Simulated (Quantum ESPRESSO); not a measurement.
# Zn4SeS3 (ordered alloy, x = 0.25, cubic ordering, run in its primitive cell, cell built by hand): band edges, effective masses and transport, part 5 of 6

Aim: where do the bands of Zn4SeS3 (ordered alloy, x = 0.25, cubic ordering, run in its primitive cell, cell built by hand) have their extrema, how heavy are electrons and holes, and what Seebeck coefficient follows?

Quantum ESPRESSO 7.5; DFT PBEsol, scalar-relativistic, plane waves, GBRV ultrasoft pseudopotentials.

So far, gap on the ground-state mesh (eV): step 2 (a first look on a coarse mesh) 1.75; step 3 (relaxing cell and atoms, occupations fixed, SCF threshold …) 1.80. The relaxed cell has a = 5.420 Å (conventional setting).

The structure was built from a prototype and need not be the compound's stable phase.

## Step 6: Bands along a path

Eigenvalues along a path through the zone show the dispersion between the points of the mesh.

A path through the symmetry points, for the eye.

File bands.in:

```
 &control
  verbosity = 'high'
    calculation='bands',
    prefix='x',
    outdir='./tmp',
    pseudo_dir='./pseudo',
 /
 &system
  nbnd = 66
    ibrav=0,
    nat=8,
    ntyp=3,
    ecutwfc=45.0,
    ecutrho=270.0,
    occupations='fixed',
 /
 &electrons
  diago_full_acc = .true.
  diago_thr_init = 1.0d-9
    conv_thr=1.0d-12,
    mixing_beta=0.7,
    electron_maxstep=100,
 /
ATOMIC_SPECIES
 Se     78.9710  Se.upf
 S      32.0600  S.upf
 Zn     65.3800  Zn.upf
CELL_PARAMETERS angstrom
     5.419668056    0.000000000    0.000000000
     0.000000000    5.419668056    0.000000000
     0.000000000    0.000000000    5.419668056
ATOMIC_POSITIONS crystal
 Se     0.000000000   0.000000000   0.000000000
 S      0.000000000   0.500000000   0.500000000
 S      0.500000000   0.000000000   0.500000000
 S      0.500000000   0.500000000   0.000000000
 Zn     0.256587830   0.256587830   0.256587830
 Zn     0.256587830   0.743412170   0.743412170
 Zn     0.743412170   0.256587830   0.743412170
 Zn     0.743412170   0.743412170   0.256587830
K_POINTS crystal
 50
   0.000000000  0.000000000  0.000000000 1
   0.000000000  0.062500000  0.000000000 1
   0.000000000  0.125000000  0.000000000 1
   0.000000000  0.187500000  0.000000000 1
   0.000000000  0.250000000  0.000000000 1
   0.000000000  0.312500000  0.000000000 1
   0.000000000  0.375000000  0.000000000 1
   0.000000000  0.437500000  0.000000000 1
      [... 42 more points cut here ...]
```

On the command line:

```console
$ OMP_NUM_THREADS=1 mpirun -n 4 pw.x -nk 4 -in bands.in > bands.out
```

The log of the run:

```text
[banner, memory and clock lines left out]
Program PWSCF v.7.5

     Atomic positions and unit cell read from directory:
     ./tmp/x.save/

     Message from routine setup:
     using ibrav=0 with symmetry is DISCOURAGED, use correct ibrav instead

     G-vector sticks info

     bravais-lattice index     =            0
     lattice parameter (alat)  =      10.2417  a.u.
     unit-cell volume          =    1074.2730 (a.u.)^3
     number of atoms/cell      =            8
     number of atomic types    =            3
     number of electrons       =       104.00
     number of Kohn-Sham states=           66
     kinetic-energy cutoff     =      45.0000  Ry
     charge density cutoff     =     270.0000  Ry
     Exchange-correlation= SLA  PW   PSX  PSC
                           (   1   4  10   8   0   0   0)

     celldm(1)=  10.241688  celldm(2)=   0.000000  celldm(3)=   0.000000
     celldm(4)=   0.000000  celldm(5)=   0.000000  celldm(6)=   0.000000

     crystal axes: (cart. coord. in units of alat)
               a(1) = (   1.000000   0.000000   0.000000 )
               a(2) = (   0.000000   1.000000   0.000000 )
               a(3) = (   0.000000   0.000000   1.000000 )

     reciprocal axes: (cart. coord. in units 2 pi/alat)
               b(1) = (  1.000000  0.000000  0.000000 )
               b(2) = (  0.000000  1.000000  0.000000 )
               b(3) = (  0.000000  0.000000  1.000000 )

     PseudoPot. # 1 for Se read from file:
     ./pseudo/Se.upf
     Pseudo is Ultrasoft + core correction, Zval =  6.0
     Using radial grid of  877 points,  6 beta functions with:
                l(1) =   0
                l(2) =   0
                l(3) =   1
                l(4) =   1
                l(5) =   2
                l(6) =   2
     Q(r) pseudized with  8 coefficients,  rinner =    1.300   1.300   1.300
                                                       1.300   1.300

     PseudoPot. # 2 for S  read from file:
     ./pseudo/S.upf
     Pseudo is Ultrasoft + core correction, Zval =  6.0
     Using radial grid of  907 points,  6 beta functions with:
                l(1) =   0
                l(2) =   0
                l(3) =   1
                l(4) =   1
                l(5) =   2
                l(6) =   2
     Q(r) pseudized with  8 coefficients,  rinner =    1.300   1.300   1.300
                                                       1.300   1.300

     PseudoPot. # 3 for Zn read from file:
     ./pseudo/Zn.upf
     Pseudo is Ultrasoft, Zval = 20.0
     Using radial grid of  943 points,  6 beta functions with:
                l(1) =   0
                l(2) =   0
                l(3) =   1
                l(4) =   1
                l(5) =   2
                l(6) =   2
     Q(r) pseudized with  8 coefficients,  rinner =    1.100   1.100   1.100
                                                       1.100   1.100

     atomic species   valence    mass     pseudopotential
     Se                6.00    78.97100     Se( 1.00)
     S                 6.00    32.06000     S ( 1.00)
     Zn               20.00    65.38000     Zn( 1.00)

     24 Sym. Ops. (no inversion) found

   Cartesian axes

     site n.     atom                  positions (alat units)
         1        Se     tau(   1) = (   0.0000000   0.0000000   0.0000000  )
         2        S      tau(   2) = (   0.0000000   0.5000000   0.5000000  )
         3        S      tau(   3) = (   0.5000000   0.0000000   0.5000000  )
         4        S      tau(   4) = (   0.5000000   0.5000000   0.0000000  )
         5        Zn     tau(   5) = (   0.2565878   0.2565878   0.2565878  )
         6        Zn     tau(   6) = (   0.2565878   0.7434122   0.7434122  )
         7        Zn     tau(   7) = (   0.7434122   0.2565878   0.7434122  )
         8        Zn     tau(   8) = (   0.7434122   0.7434122   0.2565878  )

   Crystallographic axes

     site n.     atom                  positions (cryst. coord.)
         1        Se     tau(   1) = (  0.0000000  0.0000000  0.0000000  )
         2        S      tau(   2) = (  0.0000000  0.5000000  0.5000000  )
         3        S      tau(   3) = (  0.5000000  0.0000000  0.5000000  )
         4        S      tau(   4) = (  0.5000000  0.5000000  0.0000000  )
         5        Zn     tau(   5) = (  0.2565878  0.2565878  0.2565878  )
         6        Zn     tau(   6) = (  0.2565878  0.7434122  0.7434122  )
         7        Zn     tau(   7) = (  0.7434122  0.2565878  0.7434122  )
         8        Zn     tau(   8) = (  0.7434122  0.7434122  0.2565878  )

     number of k points=    50
                       cart. coord. in units 2pi/alat
        k(    1) = (   0.0000000   0.0000000   0.0000000), wk =   0.0400000
        k(    2) = (   0.0000000   0.0625000   0.0000000), wk =   0.0400000
        k(    3) = (   0.0000000   0.1250000   0.0000000), wk =   0.0400000
        k(    4) = (   0.0000000   0.1875000   0.0000000), wk =   0.0400000
        k(    5) = (   0.0000000   0.2500000   0.0000000), wk =   0.0400000
        k(    6) = (   0.0000000   0.3125000   0.0000000), wk =   0.0400000
        [...]

                       cryst. coord.
        k(    1) = (   0.0000000   0.0000000   0.0000000), wk =   0.0400000
        k(    2) = (   0.0000000   0.0625000   0.0000000), wk =   0.0400000
        k(    3) = (   0.0000000   0.1250000   0.0000000), wk =   0.0400000
        k(    4) = (   0.0000000   0.1875000   0.0000000), wk =   0.0400000
        k(    5) = (   0.0000000   0.2500000   0.0000000), wk =   0.0400000
        k(    6) = (   0.0000000   0.3125000   0.0000000), wk =   0.0400000
        [...]

     Dense  grid:    80581 G-vectors     FFT dimensions: (  54,  54,  54)

     Smooth grid:    43819 G-vectors     FFT dimensions: (  45,  45,  45)

     Dynamical RAM for                 wfc:       5.51 MB

     Dynamical RAM for     wfc (w. buffer):       5.51 MB

     Dynamical RAM for           str. fact:       3.69 MB

     Dynamical RAM for           local pot:       0.00 MB

     Dynamical RAM for          nlocal pot:      12.03 MB

     Dynamical RAM for                qrad:       3.96 MB

     Dynamical RAM for          rho,v,vnew:       7.29 MB

     Dynamical RAM for           G-vectors:       4.95 MB

     Dynamical RAM for          h,s,v(r/c):       0.80 MB

     Dynamical RAM for          <psi|beta>:       0.15 MB

     Dynamical RAM for                 psi:      11.03 MB

     Dynamical RAM for                hpsi:      11.03 MB

     Dynamical RAM for                spsi:      11.03 MB

     Dynamical RAM for      wfcinit/wfcrot:      11.13 MB

     Dynamical RAM for           addusdens:      59.33 MB

     The potential is recalculated from file :
     ./tmp/x.save/charge-density

     Starting wfcs are   68 randomized atomic wfcs

     Band Structure Calculation
     Davidson diagonalization with overlap

     Computing kpt #:     1  of    13 on this pool

     Computing kpt #:     2  of    13 on this pool
     c_bands:  1 eigenvalues not converged

     Computing kpt #:     3  of    13 on this pool

     Computing kpt #:     4  of    13 on this pool

     Computing kpt #:     5  of    13 on this pool

     Computing kpt #:     6  of    13 on this pool

     Computing kpt #:     7  of    13 on this pool

     Computing kpt #:     8  of    13 on this pool

     Computing kpt #:     9  of    13 on this pool

     Computing kpt #:    10  of    13 on this pool

     Computing kpt #:    11  of    13 on this pool

     Computing kpt #:    12  of    13 on this pool

     Computing kpt #:    13  of    13 on this pool

     ethr =  1.00E-09,  avg # of iterations = 53.5

     End of band structure calculation

          k = 0.0000 0.0000 0.0000 (  5449 PWs)   bands (ev):

  -117.8145-117.8145-117.8145-117.8145 -72.1522 -72.1520 -72.1520 -72.1520
   -72.1390 -72.1390 -72.1389 -72.1389 -72.1389 -72.1388 -72.1388 -72.1388
    -6.4514  -5.1796  -5.1796  -5.1340   0.3427   0.3427   0.3427   0.3976
     0.3976   0.3976   0.7276   0.7276   0.7276   0.7483   0.7483   0.7483
     0.8906   0.8906   0.9653   0.9653   0.9653   1.0735   1.1213   1.1213
     2.1568   2.1568   2.1568   4.4785   4.4785   4.4785   4.6822   4.6822
     4.6822   6.9550   6.9550   6.9550   8.7545   9.8016  10.1209  10.1209
    10.7250  10.7250  10.7250  13.0662  13.0662  13.0662  17.6996  17.6996
    17.6996  18.1662

          k = 0.0000 0.0625 0.0000 (  5465 PWs)   bands (ev):

  -117.8145-117.8145-117.8145-117.8145 -72.1522 -72.1521 -72.1520 -72.1520
   -72.1390 -72.1390 -72.1389 -72.1389 -72.1389 -72.1389 -72.1388 -72.1388
    -6.4411  -5.1904  -5.1793  -5.1381   0.3418   0.3484   0.3484   0.3960
     0.4001   0.4001   0.7241   0.7255   0.7255   0.7454   0.7471   0.7471
     0.8894   0.8913   0.9637   0.9637   0.9646   1.0669   1.1145   1.1282
     2.1562   2.1562   2.2122   4.4573   4.4747   4.4747   4.6550   4.6817
     4.6817   6.8357   6.9239   6.9239   8.8783   9.8570  10.1562  10.1801
    10.7453  10.7830  10.7830  13.0074  13.1114  13.1114  17.5767  17.5767
    17.5935  18.2101

          k = 0.0000 0.1250 0.0000 (  5494 PWs)   bands (ev):

  -117.8145-117.8145-117.8145-117.8145 -72.1522 -72.1521 -72.1521 -72.1521
   -72.1390 -72.1390 -72.1389 -72.1389 -72.1389 -72.1389 -72.1389 -72.1389
    -6.4104  -5.2291  -5.1787  -5.1430   0.3394   0.3649   0.3649   0.3912
[...]
17.2924  17.7591

          k = 0.0000 0.1875 0.0000 (  5482 PWs)   bands (ev):

  -117.8145-117.8145-117.8145-117.8145 -72.1522 -72.1521 -72.1521 -72.1521
[...]
10.9119  11.2190  11.2190  12.6065  13.4554  13.4554  16.8350  16.8398
    16.8398  17.2271

     [... levels at further points cut ...]
          k = 0.5000 0.5000 0.0000 (  5472 PWs)   bands (ev):

  -117.8145-117.8145-117.8145-117.8145 -72.1522 -72.1521 -72.1521 -72.1521
   -72.1390 -72.1390 -72.1389 -72.1389 -72.1389 -72.1389 -72.1389 -72.1389
    -5.5277  -5.5253  -5.5253  -5.4941   0.4787   0.5003   0.5155   0.5155
     0.5373   0.5479   0.5660   0.5660   0.6289   0.6530   0.6980   0.6980
     0.8685   0.8685   0.8809   0.8826   0.9363   0.9470   0.9633   0.9633
     2.6699   2.8064   2.8285   2.8285   4.0760   4.2416   4.2416   4.4795
     5.7186   5.8582   6.1554   6.1554  11.4375  11.4375  11.6795  11.6880
    13.0208  13.3984  13.5117  13.5117  13.9273  13.9821  13.9821  14.3671
    14.5965  14.5974

     XML data file, pseudopotentials, collected wavefunctions
```

Run time: 2 min. Hardware: 4 MPI ranks of Arm Neoverse V1, shared host; peak memory 0.12 GiB.

The electronic bands at the labelled points (eV, zero at the Fermi or highest occupied level of the dense run; v1 is the highest filled band, c1 the lowest empty one):

```csv
point,v4,v3,v2,v1,c1,c2,c3,c4
Γ,-2.27,0.00,0.00,0.00,1.80,2.85,3.17,3.17
halfway,-2.08,-1.16,-0.44,-0.44,2.99,3.39,3.89,4.03
X,-1.51,-1.51,-1.15,-1.15,4.01,4.15,4.34,4.45
halfway,-1.88,-1.70,-1.04,-0.86,4.46,4.53,4.99,5.05
M,-1.24,-1.10,-0.80,-0.80,4.48,4.48,4.72,4.73
halfway,-1.94,-1.89,-0.92,-0.21,3.42,3.84,4.23,4.37
Γ,-2.27,0.00,0.00,0.00,1.80,2.85,3.17,3.17
halfway,-1.69,-1.69,-0.48,-0.48,3.18,3.97,4.06,4.06
R,-1.07,-0.65,-0.65,-0.65,2.95,2.95,2.95,3.21
halfway,-1.33,-1.23,-1.12,-0.93,3.76,3.90,4.59,4.72
X,-1.51,-1.51,-1.15,-1.15,4.01,4.15,4.34,4.45
jump to R,-1.07,-0.65,-0.65,-0.65,2.95,2.95,2.95,3.21
halfway,-1.21,-1.08,-0.76,-0.76,3.74,3.74,3.76,4.04
M,-1.24,-1.10,-0.80,-0.80,4.48,4.48,4.72,4.73
```

On this path the gap is direct, 1.80 eV, with the valence top at Γ and the conduction bottom at Γ.

(Part 5 of 6 ends here.)

[Launcher and loader lines and one remark on files are left out of these logs.]

[Logs are printed without paths, hosts, clocks, repeated set-up lines and the standing remarks that a program may print on its own settings, such as how far it seeks lower states.]

[Hosts, paths, dates, database ids (printed as entryN), source tags and the programs' standing remarks are cut or masked in the printed files.]
